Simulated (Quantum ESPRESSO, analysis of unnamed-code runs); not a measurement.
Computed results, one entry a study.

Vibrations at H_C in SiC (F-43m) from displaced atoms (Quantum ESPRESSO). The cell holds 128 atoms: 64 Si, 63 C and 1 H. Its edges and angles: a = 12.383 Å, b = 12.383 Å, c = 12.383 Å, α = 60.0°, β = 60.0°, γ = 60.0°. It derives from SiC. Nearest the centre at fractional (0.562, 0.562, 0.312): H84 at 0.44 Å, Si83 at 2.03 Å, Si91 at 2.26 Å, Si115 at 2.26 Å, Si85 at 2.26 Å, C76 at 3.10 Å, C78 at 3.10 Å, C108 at 3.10 Å. The cell carries charge +1. The calculation used Quantum ESPRESSO plane-wave DFT, PBE, GBRV 1.5 PBE potentials; relaxation of all atoms of a defect supercell at fixed charge in a uniform background (and 2 further levels or steps) in Quantum ESPRESSO 7.5 and analysis of the unnamed code runs 0.2.0, with cutoff 612.256 eV, 262 bands, valence C: 4.0, Si: 4.0, H: 1.0 e, potential kinds C: us, Si: us, H: us in one of its runs. The atoms displaced is 5 and the highest modes are 1454, 709, 702, 548 cm⁻¹. The highest mode lies on are H84, share 0.98. It took 31 runs, 86 min in all on 4 MPI ranks of Arm Neoverse V2, shared host (the runs of this entry). The highest mode lies at 1454 cm⁻¹, with a share of 0.98 on H84. In the relaxed cell the nearest neighbours of H84 are Si83 at 1.59 Å, Si91 at 2.43 Å and Si85 at 2.46 Å. The cell carries charge +1 in a uniform background. The program's warnings: negative rho. Limits: harmonic modes at zero temperature, one cell at the zone centre, and PBE's own bond lengths, which move frequencies by a few per cent; hydrogen in a bridge or a short hydrogen bond is strongly anharmonic, and modes on the outer displaced atoms depend on the cut.

[Hosts, paths, dates, database ids (printed as entryN), source tags and the programs' standing remarks are cut or masked in the printed files.]
